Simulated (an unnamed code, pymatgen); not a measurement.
## LiZn4As3: diffraction from a script

Wanted: positions, intensities and indices of the lines of LiZn4As3. A made-up structure: cell and coordinates come from a PBE relaxation of a made-up starting structure.

Library: pymatgen 2026.9.24; kinematic powder X-ray diffraction, neutral independent atoms without anomalous dispersion, Lorentz-polarisation factor of an unpolarised beam without monochromator.

## Run 1: X-rays of λ = 0.1173 Å

run.py:

```python
from pymatgen.analysis.diffraction.xrd import XRDCalculator
from pymatgen.core import Lattice, Structure

s = Structure.from_spacegroup(
    "P4/mmm", Lattice.tetragonal(4.10498, 9.80014),
    ["As", "As", "Zn", "Li"],
    [[0, 0, 0],
     [0.5, 0.5, 0.67808],
     [0.5, 0, 0.82813],
     [0, 0, 0.5]], tol=1e-3)
print(s.composition.formula, "|", len(s), "sites | density %.3f g/cm^3" % s.density)
calc = XRDCalculator(wavelength=0.1173)
pat = calc.get_pattern(s, two_theta_range=(1, 6))
from math import pi
print("  2theta        Q        d        I  hkl")
for tt, d, i, hkls in zip(pat.x, pat.d_hkls, pat.y, pat.hkls):
    if i >= 0.1:
        print(f"{tt:8.3f} {2 * pi / d:8.4f} {d:8.4f} {i:8.2f}  " + " ".join("(" + " ".join(map(str, h["hkl"])) + ")x%d" % h["multiplicity"] for h in hkls))
```

```console
$ python run.py
```

```text
Li1 Zn4 As3 | 8 sites | density 4.961 g/cm^3
  2theta        Q        d        I  hkl
   1.372   1.2823   4.9001    21.03  (0 0 2)x2
   1.637   1.5306   4.1050     4.98  (1 0 0)x4
   1.775   1.6595   3.7862    30.92  (1 0 1)x8
   2.057   1.9234   3.2667     1.03  (0 0 3)x2
   2.136   1.9968   3.1467    32.10  (1 0 2)x8
   2.316   2.1646   2.9027     0.99  (1 1 0)x4
   2.415   2.2576   2.7831    12.60  (1 1 1)x8
   2.630   2.4581   2.5561     3.71  (1 0 3)x8
   2.691   2.5159   2.4974    11.95  (1 1 2)x8
   2.743   2.5645   2.4500     0.54  (0 0 4)x2
   3.098   2.8957   2.1698   100.00  (1 1 3)x8
   3.195   2.9866   2.1038     5.03  (1 0 4)x8
   3.275   3.0613   2.0525    45.57  (2 0 0)x4
   3.346   3.1277   2.0089     6.09  (2 0 1)x8
   3.429   3.2057   1.9600     1.31  (0 0 5)x2
   3.551   3.3190   1.8931     7.84  (2 0 2)x8
   3.590   3.3560   1.8722     6.23  (1 1 4)x8
   3.662   3.4226   1.8358     1.28  (2 1 0)x8
   3.725   3.4821   1.8044     9.13  (2 1 1)x16
   3.800   3.5523   1.7687     8.12  (1 0 5)x8
   3.868   3.6153   1.7379     0.72  (2 0 3)x8
   3.910   3.6549   1.7191    12.97  (2 1 2)x16
   4.116   3.8468   1.6334    10.99  (0 0 6)x2
   4.138   3.8681   1.6244     8.85  (1 1 5)x8
   4.200   3.9260   1.6004     2.08  (2 1 3)x16
   4.273   3.9935   1.5734     0.59  (2 0 4)x8
   4.430   4.1401   1.5176     0.48  (1 0 6)x8
   4.576   4.2768   1.4691     3.66  (2 1 4)x16
   4.632   4.3293   1.4513    16.60  (2 2 0)x4
   4.683   4.3765   1.4357     2.23  (2 2 1)x8
   4.723   4.4140   1.4235     0.29  (1 1 6)x8
   4.743   4.4326   1.4175     1.93  (2 0 5)x8
[... 26 lines left out ...]
```

Run time: 1.3 s on 4 threads of AMD EPYC 7R13 Processor (Zen 3) (shared host), peak memory 0.25 GiB.

58 lines are printed; the strongest is 113 at 3.10° (d = 2.170 Å).

## Run 2: X-rays of λ = 0.1173 Å

Changes to run.py:

```diff
@@ -6 +6 @@
-    ["As", "As", "Zn", "Li"],
+    ["As", "As", {"Zn": 0.995, "Li": 0.005}, {"Li": 0.98, "Zn": 0.02}],
```

```console
$ python run.py
```

```text
Li1 Zn4 As3 | 8 sites | density 4.961 g/cm^3
  2theta        Q        d        I  hkl
   1.372   1.2823   4.9001    20.75  (0 0 2)x2
   1.637   1.5306   4.1050     4.85  (1 0 0)x4
   1.775   1.6595   3.7862    30.66  (1 0 1)x8
   2.057   1.9234   3.2667     1.04  (0 0 3)x2
   2.136   1.9968   3.1467    32.92  (1 0 2)x8
   2.316   2.1646   2.9027     0.90  (1 1 0)x4
   2.415   2.2576   2.7831    12.87  (1 1 1)x8
   2.630   2.4581   2.5561     3.88  (1 0 3)x8
   2.691   2.5159   2.4974    12.17  (1 1 2)x8
   2.743   2.5645   2.4500     0.51  (0 0 4)x2
   3.098   2.8957   2.1698   100.00  (1 1 3)x8
   3.195   2.9866   2.1038     5.20  (1 0 4)x8
   3.275   3.0613   2.0525    46.05  (2 0 0)x4
   3.346   3.1277   2.0089     5.98  (2 0 1)x8
   3.429   3.2057   1.9600     1.28  (0 0 5)x2
   3.551   3.3190   1.8931     7.73  (2 0 2)x8
   3.590   3.3560   1.8722     6.36  (1 1 4)x8
   3.662   3.4226   1.8358     1.25  (2 1 0)x8
   3.725   3.4821   1.8044     9.06  (2 1 1)x16
   3.800   3.5523   1.7687     8.09  (1 0 5)x8
   3.868   3.6153   1.7379     0.72  (2 0 3)x8
   3.910   3.6549   1.7191    13.30  (2 1 2)x16
   4.116   3.8468   1.6334    11.11  (0 0 6)x2
   4.138   3.8681   1.6244     8.98  (1 1 5)x8
   4.200   3.9260   1.6004     2.17  (2 1 3)x16
   4.273   3.9935   1.5734     0.56  (2 0 4)x8
   4.430   4.1401   1.5176     0.46  (1 0 6)x8
   4.576   4.2768   1.4691     3.77  (2 1 4)x16
   4.632   4.3293   1.4513    16.78  (2 2 0)x4
   4.683   4.3765   1.4357     2.19  (2 2 1)x8
   4.723   4.4140   1.4235     0.26  (1 1 6)x8
   4.743   4.4326   1.4175     1.89  (2 0 5)x8
[... 26 lines left out ...]
```

Time and hardware: 1.2 s on 4 threads of AMD EPYC 7R13 Processor (Zen 3), on a shared host, peak memory 0.25 GiB.

58 lines are printed; the strongest is 113 at 3.10° (d = 2.170 Å), with Li on site 4 exchanged with Zn on site 3, x = 0.02.

## Run 3: X-rays of λ = 0.1173 Å

Changes to run.py:

```diff
@@ -6 +6 @@
-    ["As", "As", {"Zn": 0.995, "Li": 0.005}, {"Li": 0.98, "Zn": 0.02}],
+    ["As", "As", {"Zn": 0.9875, "Li": 0.0125}, {"Li": 0.95, "Zn": 0.05}],
```

```console
$ python run.py
```

```text
Li1 Zn4 As3 | 8 sites | density 4.961 g/cm^3
  2theta        Q        d        I  hkl
   1.372   1.2823   4.9001    20.32  (0 0 2)x2
   1.637   1.5306   4.1050     4.66  (1 0 0)x4
   1.775   1.6595   3.7862    30.26  (1 0 1)x8
   2.057   1.9234   3.2667     1.06  (0 0 3)x2
   2.136   1.9968   3.1467    34.19  (1 0 2)x8
   2.316   2.1646   2.9027     0.76  (1 1 0)x4
   2.415   2.2576   2.7831    13.29  (1 1 1)x8
   2.630   2.4581   2.5561     4.14  (1 0 3)x8
   2.691   2.5159   2.4974    12.52  (1 1 2)x8
   2.743   2.5645   2.4500     0.48  (0 0 4)x2
   3.098   2.8957   2.1698   100.00  (1 1 3)x8
   3.195   2.9866   2.1038     5.46  (1 0 4)x8
   3.275   3.0613   2.0525    46.78  (2 0 0)x4
   3.346   3.1277   2.0089     5.82  (2 0 1)x8
   3.429   3.2057   1.9600     1.24  (0 0 5)x2
   3.551   3.3190   1.8931     7.57  (2 0 2)x8
   3.590   3.3560   1.8722     6.57  (1 1 4)x8
   3.662   3.4226   1.8358     1.20  (2 1 0)x8
   3.725   3.4821   1.8044     8.94  (2 1 1)x16
   3.800   3.5523   1.7687     8.05  (1 0 5)x8
   3.868   3.6153   1.7379     0.73  (2 0 3)x8
   3.910   3.6549   1.7191    13.81  (2 1 2)x16
   4.116   3.8468   1.6334    11.29  (0 0 6)x2
   4.138   3.8681   1.6244     9.18  (1 1 5)x8
   4.200   3.9260   1.6004     2.31  (2 1 3)x16
   4.273   3.9935   1.5734     0.52  (2 0 4)x8
   4.430   4.1401   1.5176     0.44  (1 0 6)x8
   4.576   4.2768   1.4691     3.96  (2 1 4)x16
   4.632   4.3293   1.4513    17.05  (2 2 0)x4
   4.683   4.3765   1.4357     2.13  (2 2 1)x8
   4.723   4.4140   1.4235     0.22  (1 1 6)x8
   4.743   4.4326   1.4175     1.83  (2 0 5)x8
[... 25 lines left out ...]
```

Run time: 1.2 s on 4 threads of AMD EPYC 7R13 Processor (Zen 3) (shared host), peak memory 0.25 GiB.

57 lines are printed; the strongest is 113 at 3.10° (d = 2.170 Å), with Li on site 4 exchanged with Zn on site 3, x = 0.05.

## Run 4: X-rays of λ = 0.1173 Å

Changes to run.py:

```diff
@@ -6 +6 @@
-    ["As", "As", {"Zn": 0.9875, "Li": 0.0125}, {"Li": 0.95, "Zn": 0.05}],
+    ["As", "As", {"Zn": 0.9, "Li": 0.1}, {"Li": 0.6, "Zn": 0.4}],
```

```console
$ python run.py
```

```text
Li1 Zn4 As3 | 8 sites | density 4.961 g/cm^3
  2theta        Q        d        I  hkl
   1.372   1.2823   4.9001    15.20  (0 0 2)x2
   1.637   1.5306   4.1050     2.50  (1 0 0)x4
   1.775   1.6595   3.7862    25.36  (1 0 1)x8
   2.057   1.9234   3.2667     1.29  (0 0 3)x2
   2.136   1.9968   3.1467    52.79  (1 0 2)x8
   2.415   2.2576   2.7831    19.27  (1 1 1)x8
   2.630   2.4581   2.5561     8.27  (1 0 3)x8
   2.691   2.5159   2.4974    17.41  (1 1 2)x8
   2.743   2.5645   2.4500     0.12  (0 0 4)x2
   3.098   2.8957   2.1698   100.00  (1 1 3)x8
   3.195   2.9866   2.1038     9.38  (1 0 4)x8
   3.275   3.0613   2.0525    56.80  (2 0 0)x4
   3.346   3.1277   2.0089     3.94  (2 0 1)x8
   3.429   3.2057   1.9600     0.75  (0 0 5)x2
   3.551   3.3190   1.8931     5.65  (2 0 2)x8
   3.590   3.3560   1.8722     9.48  (1 1 4)x8
   3.662   3.4226   1.8358     0.64  (2 1 0)x8
   3.725   3.4821   1.8044     7.50  (2 1 1)x16
   3.800   3.5523   1.7687     7.54  (1 0 5)x8
   3.868   3.6153   1.7379     0.90  (2 0 3)x8
   3.910   3.6549   1.7191    21.26  (2 1 2)x16
   4.116   3.8468   1.6334    13.73  (0 0 6)x2
   4.138   3.8681   1.6244    11.99  (1 1 5)x8
   4.200   3.9260   1.6004     4.57  (2 1 3)x16
   4.273   3.9935   1.5734     0.13  (2 0 4)x8
   4.430   4.1401   1.5176     0.18  (1 0 6)x8
   4.576   4.2768   1.4691     6.75  (2 1 4)x16
   4.632   4.3293   1.4513    20.70  (2 2 0)x4
   4.683   4.3765   1.4357     1.44  (2 2 1)x8
   4.743   4.4326   1.4175     1.10  (2 0 5)x8
   4.802   4.4879   1.4000     0.47  (0 0 7)x2
   4.831   4.5152   1.3916     2.22  (2 2 2)x8
[... 22 lines left out ...]
```

Time and hardware: 1.2 s on 4 threads of AMD EPYC 7R13 Processor (Zen 3), on a shared host, peak memory 0.25 GiB.

54 lines are printed; the strongest is 113 at 3.10° (d = 2.170 Å), with Li on site 4 exchanged with Zn on site 3, x = 0.4.

## Run 5: X-rays of λ = 0.1173 Å

Changes to run.py:

```diff
@@ -6 +6 @@
-    ["As", "As", {"Zn": 0.9, "Li": 0.1}, {"Li": 0.6, "Zn": 0.4}],
+    ["As", "As", {"Zn": 0.875, "Li": 0.125}, {"Li": 0.5, "Zn": 0.5}],
```

```console
$ python run.py
```

```text
Li1 Zn4 As3 | 8 sites | density 4.961 g/cm^3
  2theta        Q        d        I  hkl
   1.372   1.2823   4.9001    13.70  (0 0 2)x2
   1.637   1.5306   4.1050     1.94  (1 0 0)x4
   1.775   1.6595   3.7862    23.86  (1 0 1)x8
   2.057   1.9234   3.2667     1.37  (0 0 3)x2
   2.136   1.9968   3.1467    59.69  (1 0 2)x8
   2.316   2.1646   2.9027     0.17  (1 1 0)x4
   2.415   2.2576   2.7831    21.45  (1 1 1)x8
   2.630   2.4581   2.5561     9.92  (1 0 3)x8
   2.691   2.5159   2.4974    19.16  (1 1 2)x8
   3.098   2.8957   2.1698   100.00  (1 1 3)x8
   3.195   2.9866   2.1038    10.88  (1 0 4)x8
   3.275   3.0613   2.0525    60.25  (2 0 0)x4
   3.346   3.1277   2.0089     3.40  (2 0 1)x8
   3.429   3.2057   1.9600     0.61  (0 0 5)x2
   3.551   3.3190   1.8931     5.08  (2 0 2)x8
   3.590   3.3560   1.8722    10.55  (1 1 4)x8
   3.662   3.4226   1.8358     0.50  (2 1 0)x8
   3.725   3.4821   1.8044     7.06  (2 1 1)x16
   3.800   3.5523   1.7687     7.37  (1 0 5)x8
   3.868   3.6153   1.7379     0.95  (2 0 3)x8
   3.910   3.6549   1.7191    24.03  (2 1 2)x16
   4.116   3.8468   1.6334    14.57  (0 0 6)x2
   4.138   3.8681   1.6244    12.97  (1 1 5)x8
   4.200   3.9260   1.6004     5.47  (2 1 3)x16
   4.430   4.1401   1.5176     0.12  (1 0 6)x8
   4.576   4.2768   1.4691     7.81  (2 1 4)x16
   4.632   4.3293   1.4513    21.96  (2 2 0)x4
   4.683   4.3765   1.4357     1.25  (2 2 1)x8
   4.743   4.4326   1.4175     0.90  (2 0 5)x8
   4.802   4.4879   1.4000     0.43  (0 0 7)x2
   4.831   4.5152   1.3916     2.00  (2 2 2)x8
   4.913   4.5919   1.3683     0.11  (3 0 0)x4
[... 22 lines left out ...]
```

Run time: 1.2 s on 4 threads of AMD EPYC 7R13 Processor (Zen 3) (shared host), peak memory 0.25 GiB.

54 lines are printed; the strongest is 113 at 3.10° (d = 2.170 Å), with Li on site 4 exchanged with Zn on site 3, x = 0.5.

**Reading.** The cell of run 1 is tetragonal, P4/mmm. In the true structure no condition holds for general hkl: the lattice is primitive. The space group sets no further condition on zones or rows. Absences alone leave P4, P-4, P4/m, P422, P4mm, P-42m, P-4m2 and P4/mmm; intensities must choose among them.

[Logs are printed without paths, hosts, clocks, repeated set-up lines and the standing remarks that a program may print on its own settings, such as how far it seeks lower states.]

[A formula made up here can match a known compound.]
